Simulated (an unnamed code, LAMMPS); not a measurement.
## A ladder of settings on liquid Fe75P25 (at. %) at 1800 K (64 atoms)

Aim: see how far forces, energy and pressure of liquid Fe75P25 (at. %) at 1800 K (64 atoms) move when the settings change, and what each change costs. A setting counts as converged where the r.m.s. difference of forces stays under 1 % of the r.m.s. force.

Program: the unnamed code. Level of theory: Kohn-Sham DFT, PBE, PAW (set soft_2), plane waves. Results are calculated unless marked as measured.

This is a report of a sequence of runs, with most program output left out.

## 1. The starting structure

The cell holds 64 atoms: 48 Fe and 16 P. Cell: a = 10.008 Å, b = 10.008 Å, c = 10.008 Å, α = 90.0°, β = 90.0°, γ = 90.0°. 64 atoms (48 Fe, 16 P) placed at random at 5.67 g/cm³, melted at 2200 K for 10 ps at fixed volume with the EAM Fe-P potential (Ackland et al., J. Phys.: Condens. Matter 16, S2629 (2004)). Snapshot at the end of a hold of 10 ps at 1800 K and zero pressure.

What the set-up can't give: The starting topology of bonds comes from the classical model, and needn't be the one that DFT or experiment would give.

## 2. Making the structure

A classical potential supplies the starting structure, since it reaches far longer times than DFT.

This step: classical MD, EAM Fe-P potential (Ackland et al., J. Phys.: Condens. Matter 16, S2629 (2004)) (LAMMPS 22 Jul 2025 - Update 4).

The input, in.lmp:

```
# melt-quench of Fe48P16
units metal
atom_style atomic
boundary p p p
region box block 0 9.7605 0 9.7605 0 9.7605
create_box 2 box
mass 1 55.8450   # Fe
mass 2 30.9738   # P
create_atoms 1 random 48 672016 NULL overlap 1.76 maxtry 2000
create_atoms 2 random 16 672023 NULL overlap 1.76 maxtry 2000
pair_style eam/fs
pair_coeff * * FeP_mm.eam.fs Fe P
neigh_modify delay 0 every 1 check yes
thermo_style custom step time temp pe press density
thermo_modify norm yes
timestep 0.002
thermo 100
min_style cg
minimize 1e-4 1e-4 200 2000
reset_timestep 0
velocity all create 2200 672017 mom yes dist gaussian
fix lim all nve/limit 0.05
fix lan all langevin 2200 2200 0.2 672018 zero yes
thermo 500
run 1000 post no
unfix lim
unfix lan
thermo 833
fix md all nvt temp 2200 2200 0.2
run 5000 post no
unfix md
thermo 833
fix md all npt temp 2200 1800 0.2 iso 0 0 2
run 2500 post no
unfix md
compute msd all msd com yes
thermo 1250
fix md all npt temp 1800 1800 0.2 iso 0 0 2
run 5000 post no
print "== T1800: mean square displacement over the hold $(c_msd[4]:%.2f) A^2"
unfix md
uncompute msd
write_dump all custom T1800.dump id type xs ys zs modify sort id
```

The run is started by

```
lmp -in in.lmp -log none -nocite
```

Hardware: 1 thread of Arm Neoverse V2, shared host.

## 3. Plane-wave single point

This run is the reference for what follows, at a cutoff of 420 eV.

The input, input.yaml:

```yaml
crystal:
  lattice:
    - [10.00768, 0.0, 0.0]
    - [0.0, 10.00768, 0.0]
    - [0.0, 0.0, 10.00768]
  atoms:
    - { symbol: Fe, position: [0.53185, 0.03104, 0.88139], spin: 2.2 }
    - { symbol: Fe, position: [0.3593, 0.27809, 0.19192], spin: 2.2 }
    - { symbol: Fe, position: [0.79356, 0.11164, 0.60624], spin: 2.2 }
    - { symbol: Fe, position: [0.93496, 0.26617, 0.45671], spin: 2.2 }
    - { symbol: Fe, position: [0.0733, 0.1849, 0.63219], spin: 2.2 }
    - { symbol: Fe, position: [0.59675, 0.45779, 0.83948], spin: 2.2 }
    - { symbol: Fe, position: [0.62148, 0.58596, 0.04491], spin: 2.2 }
    - { symbol: Fe, position: [0.79659, 0.49947, 0.27806], spin: 2.2 }
[... 52 atom lines left out ...]
    - { symbol: P, position: [0.87851, 0.77613, 0.87778] }
    - { symbol: P, position: [0.16892, 0.2058, 0.05427] }
    - { symbol: P, position: [0.05937, 0.45907, 0.9546] }
    - { symbol: P, position: [0.46275, 0.09301, 0.09268] }
magnetization:
  spin_polarized: true
kpoints:
  mp_grid: { grid: [2, 2, 2] }
hamiltonian:
  xc: pbe
scf:
  occupations: { method: methfessel_paxton, width: 0.15 }
  lower_state_search: "off"
output:
  forces: true
  stress: true
  populations: true
  dos:
    method: { smearing: { sigma: 0.1 } }
    de: 0.1
    projected: { site_lists: { Fe: [Fe], P: [P] } }
  eigenvalues: true
  write_density: true
  write_potential: true
  volumetric_format: npy
```

The run is started by

```
dft run input.yaml --threads 8 --pin off --max-ram 15872MiB --backend cpu --events-out ev --progress --plain --runs-dir out
```

The job ended after 8.1 min (8 threads of Arm Neoverse V2, shared host; peak memory 11 GiB).

The program notes that it cut back its work space to fit the memory limit and the stability of the SCF solution was not settled.

Read from the output:

| Property | Result |
| --- | --- |
| free energy | -227127.0764 eV |
| free energy per atom | -3548.8606 eV/atom |
| SCF cycles | 41 |
| pressure | -9.982 GPa |
| r.m.s. force component | 0.7656 eV/Å |
| longest force | 3.451 eV/Å |
| Fermi energy | 11.82 eV |
| levels partly filled by over 2 per cent | 112 |
| total moment | 115.3 μB |
| absolute moment | 125.1 μB |
| spilling of the projection | 0.01188 |

The r.m.s. force component of 0.77 eV/Å and the pressure of -10.0 GPa set the scale for the differences below.

## 4. Functional r2SCAN (500 eV)

The meta-GGA r2SCAN uses the kinetic energy density as well as the density and its gradient. Besides, the cutoff goes from 420 to 500 eV.

This step: Kohn-Sham DFT, r2SCAN, PAW (set soft_2), plane waves (unnamed code).

input.yaml, the sections that differ from step 3:

```yaml
hamiltonian:
  xc: r2scan
output:
  forces: true
  stress: true
  populations: true
  dos:
    method: { smearing: { sigma: 0.15 } }
    de: 0.1
    projected: { site_lists: { Fe: [Fe], P: [P] } }
  eigenvalues: true
# crystal, magnetization, kpoints, scf: as in step 3
```

Wall time 13 min (8 threads); peak memory 12 GiB.

Forces differ from the reference by 169 meV/Å r.m.s., 22 % of their size; the pressure by +3.2 GPa. The magnetic state differs (moment 132.2 against 115.3 μB, single sites by up to 0.7 μB), so this needn't be the setting's effect alone.

## 5. Functional LDA

LDA has no gradient correction and tends to overbind.

This step: Kohn-Sham DFT, LDA, PAW (set soft_2), plane waves (unnamed code).

input.yaml: that of step 4 with these lines changed.

```diff
@@ -12,3 +12,3 @@
 hamiltonian:
-  xc: r2scan
+  xc: lda
 scf:
@@ -21,3 +21,3 @@
   dos:
-    method: { smearing: { sigma: 0.15 } }
+    method: { smearing: { sigma: 0.08 } }
     de: 0.1
```

Wall time 8.2 min (8 threads); peak memory 11 GiB; 62 min of CPU time.

Forces differ from the reference by 247 meV/Å r.m.s., 32 % of their size; the pressure by -11 GPa.

## 6. Dispersion D3(BJ)+ATM

Semilocal functionals miss long-range dispersion, so a term for it is added. Such a term doesn't depend on the density, so the levels stay.

This step: Kohn-Sham DFT, PBE+D3(BJ) with three-body term, PAW (set soft_2), plane waves (unnamed code).

input.yaml: that of step 5 with these lines changed.

```diff
@@ -12,3 +12,4 @@
 hamiltonian:
-  xc: lda
+  xc: pbe
+  dispersion: d3bjatm
 scf:
@@ -19,5 +20,5 @@
   stress: true
-  populations: true
+  populations: intrinsic
   dos:
-    method: { smearing: { sigma: 0.08 } }
+    method: { smearing: { sigma: 0.15 } }
     de: 0.1
```

It took 7.9 min on 8 threads; peak memory 11 GiB; 60 min of CPU time.

The program notes that the dispersion model switches parameters near this geometry.

Forces differ from the reference by 73 meV/Å r.m.s., 9.5 % of their size; the pressure by -2.5 GPa. The program warns that the dispersion model switches parameters near this geometry, so part of the change in forces and pressure may be an artefact.

## 7. Cutoff 200 eV

A lower cutoff means fewer plane waves; the question is what that does to the forces. It goes from 420 to 200 eV.

This step: Kohn-Sham DFT, PBE, PAW (set soft_2), plane waves (unnamed code).

input.yaml, the sections that differ from step 6:

```yaml
hamiltonian:
  xc: pbe
output:
  forces: true
  stress: true
  populations: true
  dos:
    method: { smearing: { sigma: 0.1 } }
    de: 0.1
    projected: { site_lists: { Fe: [Fe], P: [P] } }
  eigenvalues: true
basis:
  ecutwfc: "200 eV"
# crystal, magnetization, kpoints, scf: as in step 6
```

It took 2.8 min on 8 threads; peak memory 7.4 GiB; 21 min of CPU time.

The program notes that the cutoff lies under the one recommended for these potentials.

Forces differ from the reference by 849 meV/Å r.m.s., 111 % of their size; the energy by +11867 meV/atom and the pressure by +6.9 GPa. The magnetic state differs (moment 126.9 against 115.3 μB, single sites by up to 0.5 μB), so this needn't be the setting's effect alone.

## 8. Γ point alone

Γ alone is the cheapest sampling; it is sound only if the cell is large enough.

input.yaml, the sections that differ from step 7:

```yaml
kpoints:
  mp_grid: { grid: [1, 1, 1] }
output:
  forces: true
  stress: true
  populations: true
  dos:
    method: { smearing: { sigma: 0.08 } }
    de: 0.1
    projected: { site_lists: { Fe: [Fe], P: [P] } }
  eigenvalues: true
# crystal, magnetization, hamiltonian, scf: as in step 7
# basis: removed
```

Elapsed: 60 s, on 8 threads; peak memory 3 GiB; 7.6 min of CPU time.

Forces differ from the reference by 84 meV/Å r.m.s., 11 % of their size, far over a tolerance of 1 %; the energy by +8.0 meV/atom and the pressure by -0.21 GPa. The setting is coarser than the default on purpose.

## 9. Support functions low

With localised support functions most steps grow linearly with size, though the diagonalisation grows faster unless the density matrix is cut; this run measures error and cost at this size. The level low gives here a grid of 48×48×48 points and a radius of 3.80 Å.

This step: Kohn-Sham DFT, PBE, PAW (set soft_2), localised support functions (low) (unnamed code).

input.yaml, the sections that differ from step 8:

```yaml
kpoints:
  mp_grid: { grid: [2, 2, 2] }
scf:
  occupations: { method: methfessel_paxton, width: 0.15 }
  eigensolver: { kind: { support_functions: { accuracy: low } } }
  max_iter: 150
  lower_state_search: "off"
output:
  forces: true
  stress: true
# crystal, magnetization, hamiltonian: as in step 8
```

The job ended after 7.4 min (8 threads; peak memory 3.2 GiB).

The program notes that the band table was not solved further than the SCF left it and it switched symmetry off.

Keys that differ from the reference: support_functions.accuracy = "low" and scf.max_iter = 150.

Forces differ from the reference by 1.1 meV/Å r.m.s., 0.15 % of their size, well within a tolerance of 1 %; the energy by -2.9 meV/atom.

## 10. All settings compared

Each row is set against the plane-wave reference (Kohn-Sham DFT, PBE, PAW (set soft_2), plane waves; r.m.s. force component 0.766 eV/Å). Energies are set beside the reference only for runs with its functional, potentials and electron count. The program adds a Pulay correction for the finite basis to its stress, so pressure follows the cutoff otherwise than in a code without one. Times are for 8 threads of Arm Neoverse V2, shared host. The reference's time includes the DOS and grids, which some other runs skip.

```tsv
run	Δ force, r.m.s. (meV/Å)	share of r.m.s. force (%)	Δ energy (meV/atom)	Δ pressure (GPa)	cycles	time	host memory (GiB)	moment (μB)
reference	-	-	-	-	41	8.1 min	11	115.3
functional r2SCAN (500 eV) †	169	22.0	-	3.23	36	13 min	12	132.2
functional LDA	247	32.3	-	-10.7	46	8.2 min	11	109.9
dispersion D3(BJ)+ATM ‡	72.6	9.49	-	-2.52	41	7.9 min	11	115.3
cutoff 200 eV †	849	111	11867	6.86	42	2.8 min	7.4	126.9
Γ point alone	83.9	11.0	7.98	-0.205	43	60 s	3.0	114.1
support functions low	1.12	0.146	-2.94	0.0138	40	7.4 min	3.2	115.4
```

† The run ended on another magnetic state or by a fallback minimiser, so its differences needn't be the setting's alone. ‡ The program warns that the dispersion model switches parameters near this geometry, so part of these differences may be an artefact.

## 11. What the reference run shows

The comparisons rest on this run, so its electronic structure is set out here.

Length of the force by element:

```tsv
element	coordination	atoms	mean length of the force (eV/Å)	spread	least	most
Fe	all	48	1.19	0.630	0.247	3.45
P	all	16	1.19	0.445	0.246	1.78
```

Magnetic moments by element:

```tsv
element	coordination	atoms	mean moment (μB)	spread	least	most
Fe	all	48	2.40	0.256	1.61	2.84
P	all	16	-0.0914	0.0224	-0.137	-0.0577
```

Density of states as counts of states in windows of 1 eV (from the Fermi level), total and the larger projections:

```tsv
from (eV)	to (eV)	total up	total down	Fe d	P p	Fe s
-10	-9	4.4	4.1	0.5	0.5	0.8
-9	-7	0.0	0.0	0.0	0.0	0.0
-7	-6	2.8	1.8	0.4	1.0	2.9
-6	-5	10.8	6.8	3.3	7.0	6.4
-5	-4	25.9	12.9	17.4	13.0	7.1
-4	-3	54.3	16.2	51.5	11.7	5.6
-3	-2	71.7	25.9	80.5	9.2	5.2
-2	-1	69.3	46.4	101.0	7.1	3.7
-1	0	38.4	47.3	71.5	6.9	3.2
0	1	16.9	48.7	50.7	8.1	3.1
1	2	12.3	67.2	63.8	8.4	3.7
2	3	9.5	27.8	20.9	7.7	4.6
3	4	8.2	11.3	5.0	3.6	5.2
```

Between -26 and -10 eV lie 24 more states.

The stored curve holds about 462 of the 848 electrons; the rest, give or take the few that broadening carries across the Fermi level, lie in deeper levels below its range.

The levels nearest the highest filled one (over half full), pooled over k-points and spins:

```tsv
level less the highest filled one (eV)	occupation
-0.0125	0.592
-0.0104	0.58
-0.0076	0.565
-0.0068	0.56
-0.0014	0.53
0	0.522
0.0051	0.493
0.0057	0.49
0.0068	0.484
0.0081	0.476
0.0111	0.46
0.0112	0.459
```

Spin density in the ac plane at fractional y = 0.350, with atoms of Fe and P within 0.2 Å of it.

Values in e/Å³, 13 rows by 16 columns, each cell a mean:
```
0.0 0.0 0.0 0.0 0.1 0.2 0.0 0.0 0.0 0.0 0.0 0.0 0.0 0.0 0.0 0.0
0.0 0.0 0.0 0.1 1.9 2.8 0.2 0.0 0.0 0.0 0.0 0.0 0.0 0.0 0.0 0.0
0.0 0.1 0.1 0.0 0.5 0.8 0.1 0.0 0.0 0.0 0.0 0.0 0.0 0.1 0.0 0.0
0.0 0.3 0.4 0.0 0.0 0.0 0.0 0.0 0.1 0.1 0.0 0.0 0.9 2.1 0.3 0.0
0.0 0.0 0.0 0.0 0.3 1.2 0.2 0.1 1.0 1.1 0.1 0.0 0.6 1.1 0.2 0.0
0.0 0.0 0.0 0.0 0.5 2.6 0.4 0.0 0.4 0.4 0.0 0.0 0.0 0.0 0.0 0.0
0.0 0.4 1.0 0.1 0.0 0.1 0.0 0.2 0.0 0.0 0.1 0.1 0.0 0.0 0.0 0.1
0.0 1.1 3.2 0.4 0.0 0.0 0.6 3.1 0.7 0.0 0.4 0.6 0.1 0.0 0.1 0.1
0.0 0.1 0.2 0.1 0.0 0.0 0.2 0.8 0.2 0.0 0.1 0.1 0.0 0.0 0.0 0.0
0.0 0.0 0.0 0.0 0.0 0.0 0.0 0.0 0.0 0.0 0.0 0.0 0.0 0.0 0.0 0.0
0.0 0.0 0.0 0.0 0.0 0.2 0.2 0.0 0.1 0.3 0.1 0.0 0.0 0.0 0.0 0.0
0.0 0.0 0.0 0.0 0.0 0.0 0.0 0.0 0.6 4.1 1.0 0.0 0.0 0.0 0.0 0.0
0.0 0.0 0.0 0.0 0.0 0.0 0.0 0.0 0.2 0.9 0.3 0.0 0.0 0.0 0.0 0.0
```
Columns run along a (10.0 Å), rows up along c (10.0 Å). Atoms in or near the plane, at fractional coordinates: Fe at (0.31, 0.86), Fe at (0.33, 0.59), Fe at (0.59, 0.10), Fe at (0.82, 0.69), Fe at (0.46, 0.40), Fe at (0.13, 0.43), P at (0.99, 0.24).

Electrostatic potential energy in the ac plane at fractional y = 0.350, with atoms of Fe and P within 0.2 Å of it. With pseudopotentials it is smooth inside the atoms' cores, unlike the true potential.

Values in eV, 13 rows by 16 columns, each cell a mean:
```
 11  10  13  12   1  -1  11  15  14  12  10  10  11  11  13  14
 14  13  13   4 -34 -39  -4  14  13   9   4   4  11  14  15  15
 13   4   3   7 -13 -18   6  14  13  10   9  10   8   5  12  15
 10 -13 -16   8  11  10  13  13   6   4  12   9 -22 -36  -7  13
 14   8   7  11  -8 -25  -4   5 -26 -29   4  11 -13 -26  -2  14
 15  13  12  10 -19 -38 -14   8  -9 -11   9  14  12  11  11  13
  9 -10 -22   0   7   1   2  -4   5  11   4  -1  10  13   5   3
  7 -26 -39 -11  13  11 -18 -41 -20   8 -12 -23   3  12   6   4
  3   3  -1   9  14  12  -3 -20  -4  12   8   4  11  14  11   2
-34   5  14  14  12   5   6  11  14  14  15  14  11  10   0 -37
-18   9  15  15  10  -8  -4  11   6  -6   4  13   9   7   4 -21
 13  15  15  15  14  10  10  11 -17 -41 -24  10  13  12  13  13
 14  13  14  15  15  15  15  14   1 -18  -4  12  12  10  13  15
```
Columns run along a (10.0 Å; values clipped at the 3rd and 97th percentile), rows up along c (10.0 Å). Atoms in or near the plane, at fractional coordinates: Fe at (0.31, 0.86), Fe at (0.33, 0.59), Fe at (0.59, 0.10), Fe at (0.82, 0.69), Fe at (0.46, 0.40), Fe at (0.13, 0.43), P at (0.99, 0.24).

The cell holds a total moment of 115 μB; no search proves this magnetic order the lowest. Within 0.4 eV of the Fermi level the largest share is Fe d (82 % of the projected weight).

## 12. Local order

These statistics describe the geometry on which the runs were made.

Density 5.26 g/cm³, 15.66 Å³ an atom.

g(r), total and by pair (bins of 0.1 Å):

```tsv
r (Å)	total	Fe-Fe	Fe-P	P-P
1.95	0.00	0.00	0.00	0.00
2.05	0.18	0.00	0.49	0.00
2.15	0.83	0.44	1.57	0.00
2.25	0.92	1.09	0.83	0.00
2.35	2.18	1.87	3.01	0.00
2.45	2.08	2.66	1.55	0.00
2.55	2.57	3.40	1.75	0.00
2.65	2.39	3.16	1.62	0.00
2.75	1.76	1.74	2.07	0.00
2.85	0.86	1.10	0.64	0.00
2.95	0.85	1.12	0.23	2.16
3.05	1.00	1.34	0.22	2.68
3.15	0.71	0.99	0.21	1.26
3.25	0.81	0.72	0.60	2.90
3.35	0.69	0.68	0.56	1.64
3.45	0.62	0.64	0.26	2.60
3.55	0.71	0.28	0.99	2.97
3.65	0.64	0.41	0.70	2.32
3.75	0.83	0.59	1.03	1.78
3.85	1.28	1.30	1.19	1.66
3.95	1.00	0.84	1.20	1.18
4.05	0.95	0.97	1.01	0.39
4.15	1.04	0.97	1.26	0.36
4.25	0.88	0.84	1.04	0.34
4.35	0.99	0.92	1.15	0.67
4.45	0.92	1.01	0.94	0.00
4.55	1.03	1.13	0.90	0.91
4.65	1.26	1.09	1.59	0.85
4.75	1.24	1.44	1.01	0.83
4.85	1.14	1.18	1.19	0.52
4.95	0.99	0.91	1.23	0.26
```

A closer look about Fe31, which bears the longest force: 13 atoms, nearest first, numbered in the order of the input, with positions taken from that point.

```tsv
atom	x	y	z	distance (Å)	moment (μB)	Fx	Fy	Fz (eV/Å)
Fe31	0.00	0.00	0.00	0.00	1.79	-1.19	2.52	-2.03
P63	1.27	-0.79	1.39	2.04	-0.06	1.29	-0.69	1.02
Fe13	-1.13	-0.81	1.75	2.24	2.38	-0.63	-2.14	0.90
Fe25	1.88	-1.26	-0.88	2.43	2.54	-0.07	-0.52	-0.84
Fe22	-0.37	-0.46	-2.44	2.51	1.97	0.48	-0.17	-0.06
P61	-0.54	2.38	0.62	2.52	-0.09	1.17	-0.73	-0.69
Fe10	1.71	1.14	-1.50	2.54	2.61	0.25	-0.29	-2.01
Fe27	-1.10	-2.08	-1.23	2.65	2.42	-0.63	-0.57	1.41
Fe42	-0.57	1.24	2.60	2.93	1.61	-0.53	0.40	-0.11
Fe14	-2.34	1.69	-0.68	2.97	2.12	1.03	0.20	0.75
Fe19	3.01	0.51	0.47	3.09	2.52	-0.02	0.73	0.29
Fe34	-2.81	-0.01	-1.94	3.42	2.28	-0.79	-1.04	-2.04
Fe6	-3.36	-0.81	0.24	3.46	2.27	-0.57	0.63	0.19
```

## 13. Results

| Quantity | Value |
| --- | --- |
| free energy per atom | -3548.8606 eV/atom |
| pressure | -9.982 GPa |
| r.m.s. force component | 0.7656 eV/Å |
| wall time of the 7 DFT runs | 49 min |

No finished run tests a higher cutoff or a denser k-mesh on its own, so convergence there is open, and in a cell without a clear gap sampling can be the largest error. Of the numerical variants, support functions low (0.15 %) stays within 1 % of the reference; Γ point alone (11 %) lies over 1 %. Cutoff 200 eV (111 %) changed the magnetic state too, but an energy error of 11867 meV/atom shows a basis that is too small in any case. Functional r2SCAN (500 eV) (22 %) can't be judged, since the magnetic state or the way of reaching it differed too. Dispersion D3(BJ)+ATM (9.5 %) is in doubt, since the dispersion model switches parameters near this geometry. The change to functional LDA moves the forces by 247 meV/Å r.m.s. (32 %). Left aside here: functional r2SCAN (500 eV) (169 meV/Å) and dispersion D3(BJ)+ATM (73 meV/Å). Differences between support functions and plane waves include what basis error the plane-wave run still has.

112 levels are partly filled, by over 2 % (on the run's k-points): at this level the cell shows no clear gap. The cell holds a total moment of 115 μB; no search proves this magnetic order the lowest.

Caveats: In the spin-polarised runs the search for a state of lower energy was switched off. The force components of 0.77 eV/Å r.m.s. reflect the temperature of the frame as well as the gap between the generating potential and DFT. The run was spin polarised, started with 48 parallel moments, ending at 115.3 μB in the cell; that starting order needn't be the real material's, and it bears on forces, charges and levels. The classical run held zero pressure, yet DFT finds -10.0 GPa in this frame, which points to a density or bond lengths far off those of this functional. The moments were started parallel, whereas the real liquid is a paramagnet at this temperature.

[Logs are printed without paths, hosts, clocks, repeated set-up lines and the standing remarks that a program may print on its own settings, such as how far it seeks lower states.]

[Hosts, paths, dates, database ids (printed as entryN), source tags and the programs' standing remarks are cut or masked in the printed files.]
